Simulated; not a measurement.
## Straining TiO2 (Rutile): density functionals against G0W0

Aim: how the gap of TiO2 (Rutile) follows strain, by a semilocal functional, a hybrid and G0W0.

Program: an electronic-structure code. Level of theory: a semilocal functional, HSE06 and G0W0, plane waves, PAW. Results are calculated unless marked as measured.

Most raw output is cut from this account.

### Step 1. Set-up

Symmetry: P4_2/mnm, No. 136, tetragonal system. Conventional cell: a = 4.592 Å, b = 4.592 Å, c = 2.957 Å, α = 90.00°, β = 90.00°, γ = 90.00°. Nearest to Ti lie 6 O at 1.95 to 1.98 Å. Nearest to O lie 3 Ti at 1.95 to 1.98 Å. Farther neighbours and most contacts between anions are not listed.

The start is a cell from the Crystallography Open Database.

### Step 2. Unstrained: relaxing the ions

Gaps follow bond lengths, so the structure is brought to rest first.

This step: DFT, PBE, plane waves, PAW; PAW set soft_1.

Input file input.yaml:

```yaml
crystal:
  lattice:
    - [4.5922, 0.0, 0.0]
    - [0.0, 4.5922, 0.0]
    - [0.0, 0.0, 2.9574]
  atoms:
    - { symbol: Ti, position: [0.0, 0.0, 0.0] }
    - { symbol: Ti, position: [0.5, 0.5, 0.5] }
    - { symbol: O, position: [0.30496, 0.30496, 0.0] }
    - { symbol: O, position: [0.19504, 0.80496, 0.5] }
    - { symbol: O, position: [0.69504, 0.69504, 0.0] }
    - { symbol: O, position: [0.80496, 0.19504, 0.5] }
kpoints:
  mp_grid: { grid: [4, 4, 6] }
hamiltonian:
  xc: pbe
  pseudopotentials: { kind: paw, paw: { folder: soft_1 } }
scf:
  occupations: { method: fermi_dirac, width: 0.02 }
relax:
  f_tol: 0.01
```

Launch:

```bash
$ dft run input.yaml --threads 3 --pin off --max-ram 92160MiB --backend cuda --events-out ev --progress --plain --runs-dir out --devices 1 --max-vram 13GiB
```

Run time: 6.3 s. Hardware: 1 × NVIDIA H100 80GB HBM3 (shared by 6 runs) with 3 threads of AMD EPYC 7R13 (Zen 3), shared host; peak memory 0.96 GiB.

Hardly anything moved in the relaxation; the energy changed by under 0.2 meV an atom.

### Step 3. Unstrained: PBE

Input file input.yaml:

```yaml
crystal:
  lattice:
    - [4.5922, 0.0, 0.0]
    - [0.0, 4.5922, 0.0]
    - [0.0, 0.0, 2.9574]
  atoms:
    - { symbol: Ti, position: [0.0, 0.0, 0.0] }
    - { symbol: Ti, position: [0.5, 0.5, 0.5] }
    - { symbol: O, position: [0.3042125292, 0.3042125292, 0.0] }
    - { symbol: O, position: [0.1957874708, 0.8042125292, 0.5] }
    - { symbol: O, position: [0.6957874708, 0.6957874708, 0.0] }
    - { symbol: O, position: [0.8042125292, 0.1957874708, 0.5] }
kpoints:
  mp_grid: { grid: [6, 6, 8] }
  band_path:
    path:
      - [0.0, 0.0, 0.0]
      - [0.0, 0.5, 0.0]
      - [0.5, 0.5, 0.0]
      - [0.0, 0.0, 0.5]
      - [0.0, 0.5, 0.5]
      - [0.5, 0.5, 0.5]
    npoints: 1
hamiltonian:
  xc: pbe
  pseudopotentials: { kind: paw, paw: { folder: soft_1 } }
scf:
  occupations: { method: fermi_dirac, width: 0.02 }
  n_extra_bands: 6
output:
  eigenvalues: true
  forces: true
  stress: true
```

Elapsed: 7 s, on 1 × NVIDIA H100 80GB HBM3 (shared by 6 runs) with 3 threads; peak memory 0.93 GiB.

This step gave:

```yaml
pressure: 5.154 GPa
gap: 1.874 eV
valence_top_at: Γ
conduction_bottom_at: Γ
least_direct_gap: 1.874 eV
```

The gap is direct, at Γ. The pressure of 5 GPa says that this functional would expand the cell; it is kept.

### Step 4. Unstrained: G0W0

G0W0 replaces the xc potential by the self-energy, built once from these orbitals. Only a window of levels is corrected, while the sums run over the empty bands that the input names. This step takes PAW set soft_1 files.

This step: G0W0 on PBE, plane waves, PAW; PAW set soft_1.

input.yaml, the sections that differ from step 3:

```yaml
kpoints:
  mp_grid: { grid: [4, 4, 6] }
scf:
  occupations: { method: fixed }
gw:
  n_empty_bands: 234
  ecut_chi: 140
  qp_bands: [v2, c2]
  qp_kpoints: band_edges
  screening: { model: contour_deformation }
# crystal, hamiltonian: as in step 3
# output: removed
```

Wall time 47 s (1 × NVIDIA H100 80GB HBM3 (shared by 6 runs) with 3 threads); peak memory 1.4 GiB.

This step gave:

| Quantity | Value |
| --- | --- |
| bands summed | 258 |
| RPA ε∞ on this mesh (eigenvalues) | 7.230, 7.230, 8.585 |
| plane waves in the screening matrix | 233 |
| q-points in the mesh | 96 |
| G0W0 gap on the mesh | 3.222 eV |
| k of the valence top | 0, 0, 0 |
| k of the conduction bottom | 0, -0.5, -0.5 |
| starting gap on the mesh | 1.873 eV |
| Z at the valence top | 0.7043 |
| Z at the conduction bottom | 0.7166 |
| least direct G0W0 gap on the computed points | 3.266 eV |

The gap on the mesh goes from 1.87 eV to 3.22 eV, a correction of +1.35 eV, though a band edge has moved to another state.

### Step 5. Unstrained: HSE06

The screened hybrid is the usual rung above semilocal functionals: a quarter of exact exchange, cut off beyond a few ångström.

This step: DFT, HSE06, plane waves, PAW; PAW set soft_1.

input.yaml: that of step 4 with these lines changed.

```diff
@@ -13,5 +13,14 @@
 kpoints:
-  mp_grid: { grid: [4, 4, 6] }
+  mp_grid: { grid: [4, 4, 4] }
+  band_path:
+    path:
+      - [0.0, 0.0, 0.0]
+      - [0.0, 0.5, 0.0]
+      - [0.5, 0.5, 0.0]
+      - [0.0, 0.0, 0.5]
+      - [0.0, 0.5, 0.5]
+      - [0.5, 0.5, 0.5]
+    npoints: 1
 hamiltonian:
-  xc: pbe
+  xc: hse06
   pseudopotentials: { kind: paw, paw: { folder: soft_1 } }
@@ -19,7 +28,4 @@
   occupations: { method: fixed }
-gw:
-  n_empty_bands: 234
-  ecut_chi: 140
-  qp_bands: [v2, c2]
-  qp_kpoints: band_edges
-  screening: { model: contour_deformation }
+  n_extra_bands: 6
+output:
+  eigenvalues: true
```

The job ended after 15 s (1 × NVIDIA H100 80GB HBM3 (shared by 6 runs) with 3 threads; peak memory 1.3 GiB).

Numbers from this step:

```
gap                     : 3.372 eV
valence top at          : Γ
conduction bottom at    : Γ
least direct gap        : 3.372 eV
exact-exchange fraction : 0.25
```

The gap stands +1.50 eV against PBE.

### Step 6. Hydrostatic +4.0 %: relaxing the ions

This step: DFT, PBE, plane waves, PAW; PAW set soft_1.

The cell differs from the one that the last finished run ended in (a 4.592 → 4.776 Å, b 4.592 → 4.776 Å, c 2.957 → 3.076 Å).

Input file input.yaml:

```yaml
crystal:
  lattice:
    - [4.775888, 0.0, 0.0]
    - [0.0, 4.775888, 0.0]
    - [0.0, 0.0, 3.075696]
  atoms:
    - { symbol: Ti, position: [0.0, 0.0, 0.0] }
    - { symbol: Ti, position: [0.5, 0.5, 0.5] }
    - { symbol: O, position: [0.3042125292, 0.3042125292, 0.0] }
    - { symbol: O, position: [0.1957874708, 0.8042125292, 0.5] }
    - { symbol: O, position: [0.6957874708, 0.6957874708, 0.0] }
    - { symbol: O, position: [0.8042125292, 0.1957874708, 0.5] }
kpoints:
  mp_grid: { grid: [4, 4, 6] }
hamiltonian:
  xc: pbe
  pseudopotentials: { kind: paw, paw: { folder: soft_1 } }
scf:
  occupations: { method: fermi_dirac, width: 0.02 }
relax:
  f_tol: 0.01
```

Elapsed: 9.3 s, on 1 × NVIDIA H100 80GB HBM3 (shared by 6 runs) with 3 threads; peak memory 0.95 GiB.

Relaxation path:

| step | energy less that of the first step (eV) | largest force component (eV/Å) |
| --- | --- | --- |
| 1 | 0.0000 | 0.3305 |
| 2 | -0.0205 | 0.2165 |
| 3 | -0.0346 | 0.0213 |
| 4 | -0.0347 | 0.0004 |

The run keeps the 16 symmetry operations that it works with, so distortions that break them were not tested.

The atoms that moved most (Å):

| atom | dx | dy | dz | length |
| --- | --- | --- | --- | --- |
| O5 | -0.026 | -0.026 | 0.000 | 0.036 |
| O4 | -0.026 | 0.026 | 0.000 | 0.036 |
| O6 | 0.026 | -0.026 | 0.000 | 0.036 |
| O3 | 0.026 | 0.026 | 0.000 | 0.036 |

The relaxed structure:

```xyz
6
Lattice="4.7759 0.0000 0.0000 0.0000 4.7759 0.0000 0.0000 0.0000 3.0757" Properties=species:S:1:pos:R:3 pbc="T T T"
Ti    0.0000    0.0000    0.0000
Ti    2.3879    2.3879    1.5378
O     1.4784    1.4784    0.0000
O     0.9095    3.8664    1.5378
O     3.2975    3.2975    0.0000
O     3.8664    0.9095    1.5378
```

### Step 7. Hydrostatic +4.0 %: PBE

Input file input.yaml:

```yaml
crystal:
  lattice:
    - [4.775888, 0.0, 0.0]
    - [0.0, 4.775888, 0.0]
    - [0.0, 0.0, 3.075696]
  atoms:
    - { symbol: Ti, position: [0.0, 0.0, 0.0] }
    - { symbol: Ti, position: [0.5, 0.5, 0.5] }
    - { symbol: O, position: [0.3095595385, 0.3095595385, 0.0] }
    - { symbol: O, position: [0.1904404615, 0.8095595385, 0.5] }
    - { symbol: O, position: [0.6904404615, 0.6904404615, 0.0] }
    - { symbol: O, position: [0.8095595385, 0.1904404615, 0.5] }
kpoints:
  mp_grid: { grid: [6, 6, 8] }
  band_path:
    path:
      - [0.0, 0.0, 0.0]
      - [0.0, 0.5, 0.0]
      - [0.5, 0.5, 0.0]
      - [0.0, 0.0, 0.5]
      - [0.0, 0.5, 0.5]
      - [0.5, 0.5, 0.5]
    npoints: 1
hamiltonian:
  xc: pbe
  pseudopotentials: { kind: paw, paw: { folder: soft_1 } }
scf:
  occupations: { method: fermi_dirac, width: 0.02 }
  n_extra_bands: 6
output:
  eigenvalues: true
  forces: true
  stress: true
  write_density: true
  write_potential: true
  elf: true
  volumetric_format: npy
```

Run time: 7 s. Hardware: 1 × NVIDIA H100 80GB HBM3 (shared by 6 runs) with 3 threads; peak memory 0.94 GiB.

This step gave:

* pressure: -16.34 GPa
* gap: 1.769 eV
* valence top at: Γ
* conduction bottom at: R
* least direct gap: 1.776 eV

The gap is indirect, with the least direct gap 0.006 eV higher. The pressure of -16 GPa says that this functional would shrink the cell; it is kept.

### Step 8. Hydrostatic +4.0 %: G0W0

This step: G0W0 on PBE, plane waves, PAW; PAW set soft_1.

input.yaml, the sections that differ from step 7:

```yaml
kpoints:
  mp_grid: { grid: [4, 4, 6] }
scf:
  occupations: { method: fixed }
gw:
  n_empty_bands: 234
  ecut_chi: 140
  qp_bands: [v2, c2]
  qp_kpoints: band_edges
  screening: { model: contour_deformation }
# crystal, hamiltonian: as in step 7
# output: removed
```

Run time: 58 s. Hardware: 1 × NVIDIA H100 80GB HBM3 (shared by 6 runs) with 3 threads; peak memory 1.4 GiB.

Numbers from this step:

* bands summed: 258
* RPA ε∞ on this mesh (eigenvalues): 7.185, 7.185, 9.392
* plane waves in the screening matrix: 265
* G0W0 gap on the mesh: 2.932 eV
* k of the valence top: 0, 0, 0
* k of the conduction bottom: 0, -0.5, -0.5
* starting gap on the mesh: 1.769 eV
* least direct G0W0 gap on the computed points: 3.033 eV

The gap on the mesh goes from 1.77 eV to 2.93 eV, a correction of +1.16 eV. Between the two edge states, bare exchange in place of the xc potential would open the gap by 12.78 eV, and correlation takes back 11.61 eV.

### Step 9. Hydrostatic +4.0 %: HSE06

This step: DFT, HSE06, plane waves, PAW; PAW set soft_1.

input.yaml: that of step 8 with these lines changed.

```diff
@@ -13,5 +13,14 @@
 kpoints:
-  mp_grid: { grid: [4, 4, 6] }
+  mp_grid: { grid: [4, 4, 4] }
+  band_path:
+    path:
+      - [0.0, 0.0, 0.0]
+      - [0.0, 0.5, 0.0]
+      - [0.5, 0.5, 0.0]
+      - [0.0, 0.0, 0.5]
+      - [0.0, 0.5, 0.5]
+      - [0.5, 0.5, 0.5]
+    npoints: 1
 hamiltonian:
-  xc: pbe
+  xc: hse06
   pseudopotentials: { kind: paw, paw: { folder: soft_1 } }
@@ -19,7 +28,4 @@
   occupations: { method: fixed }
-gw:
-  n_empty_bands: 234
-  ecut_chi: 140
-  qp_bands: [v2, c2]
-  qp_kpoints: band_edges
-  screening: { model: contour_deformation }
+  n_extra_bands: 6
+output:
+  eigenvalues: true
```

The job ended after 24 s (1 × NVIDIA H100 80GB HBM3 (shared by 6 runs) with 3 threads; peak memory 1.3 GiB; 20 s of CPU time).

Numbers from this step:

```yaml
gap: 3.188 eV
valence_top_at: Γ
conduction_bottom_at: R
least_direct_gap: 3.200 eV
```

The gap stands +1.42 eV against PBE.

### Step 10. Hydrostatic +2.0 %: relaxing the ions

This step: DFT, PBE, plane waves, PAW; PAW set soft_1.

The cell differs from the one that the last finished run ended in (a 4.776 → 4.684 Å, b 4.776 → 4.684 Å, c 3.076 → 3.017 Å).

Input file input.yaml:

```yaml
crystal:
  lattice:
    - [4.684044, 0.0, 0.0]
    - [0.0, 4.684044, 0.0]
    - [0.0, 0.0, 3.016548]
  atoms:
    - { symbol: Ti, position: [0.0, 0.0, 0.0] }
    - { symbol: Ti, position: [0.5, 0.5, 0.5] }
    - { symbol: O, position: [0.3042125292, 0.3042125292, 0.0] }
    - { symbol: O, position: [0.1957874708, 0.8042125292, 0.5] }
    - { symbol: O, position: [0.6957874708, 0.6957874708, 0.0] }
    - { symbol: O, position: [0.8042125292, 0.1957874708, 0.5] }
kpoints:
  mp_grid: { grid: [4, 4, 6] }
hamiltonian:
  xc: pbe
  pseudopotentials: { kind: paw, paw: { folder: soft_1 } }
scf:
  occupations: { method: fermi_dirac, width: 0.02 }
relax:
  f_tol: 0.01
```

It took 12 s on 1 × NVIDIA H100 80GB HBM3 (shared by 6 runs) with 3 threads; peak memory 0.95 GiB; 6.8 s of CPU time.

The steps of the relaxation:

| step | energy less that of the first step (eV) | largest force component (eV/Å) |
| --- | --- | --- |
| 1 | 0.0000 | 0.1801 |
| 2 | -0.0050 | 0.1113 |
| 3 | -0.0081 | 0.0034 |
| 4 | -0.0081 | 0.0035 |

The run keeps the 16 symmetry operations that it works with, so distortions that break them were not tested.

The atoms that moved most (Å):

| atom | dx | dy | dz | length |
| --- | --- | --- | --- | --- |
| O3 | 0.011 | 0.011 | 0.000 | 0.016 |
| O4 | -0.011 | 0.011 | 0.000 | 0.016 |
| O6 | 0.011 | -0.011 | 0.000 | 0.016 |
| O5 | -0.011 | -0.011 | 0.000 | 0.016 |

### Step 11. Hydrostatic +2.0 %: PBE

Input file input.yaml:

```yaml
crystal:
  lattice:
    - [4.684044, 0.0, 0.0]
    - [0.0, 4.684044, 0.0]
    - [0.0, 0.0, 3.016548]
  atoms:
    - { symbol: Ti, position: [0.0, 0.0, 0.0] }
    - { symbol: Ti, position: [0.5, 0.5, 0.5] }
    - { symbol: O, position: [0.3066210242, 0.3066210242, 0.0] }
    - { symbol: O, position: [0.1933789758, 0.8066210242, 0.5] }
    - { symbol: O, position: [0.6933789758, 0.6933789758, 0.0] }
    - { symbol: O, position: [0.8066210242, 0.1933789758, 0.5] }
kpoints:
  mp_grid: { grid: [6, 6, 8] }
  band_path:
    path:
      - [0.0, 0.0, 0.0]
      - [0.0, 0.5, 0.0]
      - [0.5, 0.5, 0.0]
      - [0.0, 0.0, 0.5]
      - [0.0, 0.5, 0.5]
      - [0.5, 0.5, 0.5]
    npoints: 1
hamiltonian:
  xc: pbe
  pseudopotentials: { kind: paw, paw: { folder: soft_1 } }
scf:
  occupations: { method: fermi_dirac, width: 0.02 }
  n_extra_bands: 6
output:
  eigenvalues: true
  forces: true
  stress: true
```

The job ended after 8.4 s (1 × NVIDIA H100 80GB HBM3 (shared by 6 runs) with 3 threads; peak memory 0.94 GiB).

This step gave:

| Quantity | Value |
| --- | --- |
| pressure | -7.274 GPa |
| gap | 1.815 eV |
| valence top at | Γ |
| conduction bottom at | Γ |
| least direct gap | 1.815 eV |

The gap is direct, at Γ. The pressure of -7 GPa says that this functional would shrink the cell; it is kept.

### Step 12. Hydrostatic +2.0 %: G0W0

This step: G0W0 on PBE, plane waves, PAW; PAW set soft_1.

input.yaml, the sections that differ from step 11:

```yaml
kpoints:
  mp_grid: { grid: [4, 4, 6] }
scf:
  occupations: { method: fixed }
gw:
  n_empty_bands: 234
  ecut_chi: 140
  qp_bands: [v2, c2]
  qp_kpoints: band_edges
  screening: { model: contour_deformation }
# crystal, hamiltonian: as in step 11
# output: removed
```

It took 57 s on 1 × NVIDIA H100 80GB HBM3 (shared by 6 runs) with 3 threads; peak memory 1.4 GiB; 95 s of CPU time.

Numbers from this step:

| Item | Value |
| --- | --- |
| bands summed | 258 |
| RPA ε∞ on this mesh (eigenvalues) | 7.214, 7.214, 8.953 |
| plane waves in the screening matrix | 265 |
| G0W0 gap on the mesh | 3.068 eV |
| k of the valence top | 0, 0, 0 |
| k of the conduction bottom | 0, -0.5, -0.5 |
| starting gap on the mesh | 1.814 eV |
| least direct G0W0 gap on the computed points | 3.139 eV |

The gap on the mesh goes from 1.81 eV to 3.07 eV, a correction of +1.25 eV, though a band edge has moved to another state.

### Step 13. Hydrostatic +2.0 %: HSE06

This step: DFT, HSE06, plane waves, PAW; PAW set soft_1.

input.yaml: that of step 12 with these lines changed.

```diff
@@ -13,5 +13,14 @@
 kpoints:
-  mp_grid: { grid: [4, 4, 6] }
+  mp_grid: { grid: [4, 4, 4] }
+  band_path:
+    path:
+      - [0.0, 0.0, 0.0]
+      - [0.0, 0.5, 0.0]
+      - [0.5, 0.5, 0.0]
+      - [0.0, 0.0, 0.5]
+      - [0.0, 0.5, 0.5]
+      - [0.5, 0.5, 0.5]
+    npoints: 1
 hamiltonian:
-  xc: pbe
+  xc: hse06
   pseudopotentials: { kind: paw, paw: { folder: soft_1 } }
@@ -19,7 +28,8 @@
   occupations: { method: fixed }
-gw:
-  n_empty_bands: 234
-  ecut_chi: 140
-  qp_bands: [v2, c2]
-  qp_kpoints: band_edges
-  screening: { model: contour_deformation }
+  n_extra_bands: 6
+output:
+  eigenvalues: true
+  write_density: true
+  write_potential: true
+  elf: true
+  volumetric_format: npy
```

The job ended after 25 s (1 × NVIDIA H100 80GB HBM3 (shared by 6 runs) with 3 threads; peak memory 1.3 GiB).

This step gave:

| Property | Result |
| --- | --- |
| gap | 3.277 eV |
| valence top at | Γ |
| conduction bottom at | Γ |
| least direct gap | 3.277 eV |

The gap stands +1.46 eV against PBE.

### Step 14. Uniaxial along z -2.0 %: relaxing the ions

This step: DFT, PBE, plane waves, PAW; PAW set soft_1.

The cell differs from the one that the last finished run ended in (a 4.684 → 4.592 Å, b 4.684 → 4.592 Å, c 3.017 → 2.898 Å).

Input file input.yaml:

```yaml
crystal:
  lattice:
    - [4.5922, 0.0, 0.0]
    - [0.0, 4.5922, 0.0]
    - [0.0, 0.0, 2.898252]
  atoms:
    - { symbol: Ti, position: [0.0, 0.0, 0.0] }
    - { symbol: Ti, position: [0.5, 0.5, 0.5] }
    - { symbol: O, position: [0.3042125292, 0.3042125292, 0.0] }
    - { symbol: O, position: [0.1957874708, 0.8042125292, 0.5] }
    - { symbol: O, position: [0.6957874708, 0.6957874708, 0.0] }
    - { symbol: O, position: [0.8042125292, 0.1957874708, 0.5] }
kpoints:
  mp_grid: { grid: [4, 4, 8] }
hamiltonian:
  xc: pbe
  pseudopotentials: { kind: paw, paw: { folder: soft_1 } }
scf:
  occupations: { method: fermi_dirac, width: 0.02 }
relax:
  f_tol: 0.01
output:
  write_density: true
  write_potential: true
  elf: true
  volumetric_format: npy
```

Wall time 14 s (1 × NVIDIA H100 80GB HBM3 (shared by 6 runs) with 3 threads); peak memory 0.98 GiB.

Relaxation path:

| step | energy less that of the first step (eV) | largest force component (eV/Å) |
| --- | --- | --- |
| 1 | 0.0000 | 0.0950 |
| 2 | -0.0011 | 0.0544 |
| 3 | -0.0016 | 0.0004 |
| 4 | -0.0016 | 0.0004 |

The run keeps the 16 symmetry operations that it works with, so distortions that break them were not tested.

Final coordinates:

```xyz
6
Lattice="4.5922 0.0000 0.0000 0.0000 4.5922 0.0000 0.0000 0.0000 2.8983" Properties=species:S:1:pos:R:3 pbc="T T T"
Ti    0.0000    0.0000    0.0000
Ti    2.2961    2.2961    1.4491
O     1.3927    1.3927    0.0000
O     0.9034    3.6888    1.4491
O     3.1995    3.1995    0.0000
O     3.6888    0.9034    1.4491
```

(Continued in part 2 of 2.)

[Paths, hosts, dates, memory and timing lines, banners, echoed tables and standing remarks are left out of the program output.]

[Logs are printed without paths, hosts, clocks, repeated set-up lines and the standing remarks that a program may print on its own settings, such as how far it seeks lower states.]

[Runs of the session that timed out or met a known fault of the program may be left out.]

[Cells called generated may have been cut or substituted from an entry of the Crystallography Open Database or the Materials Project.]

[Hosts, paths, dates, database ids (printed as entryN), source tags and the programs' standing remarks are cut or masked in the printed files.]
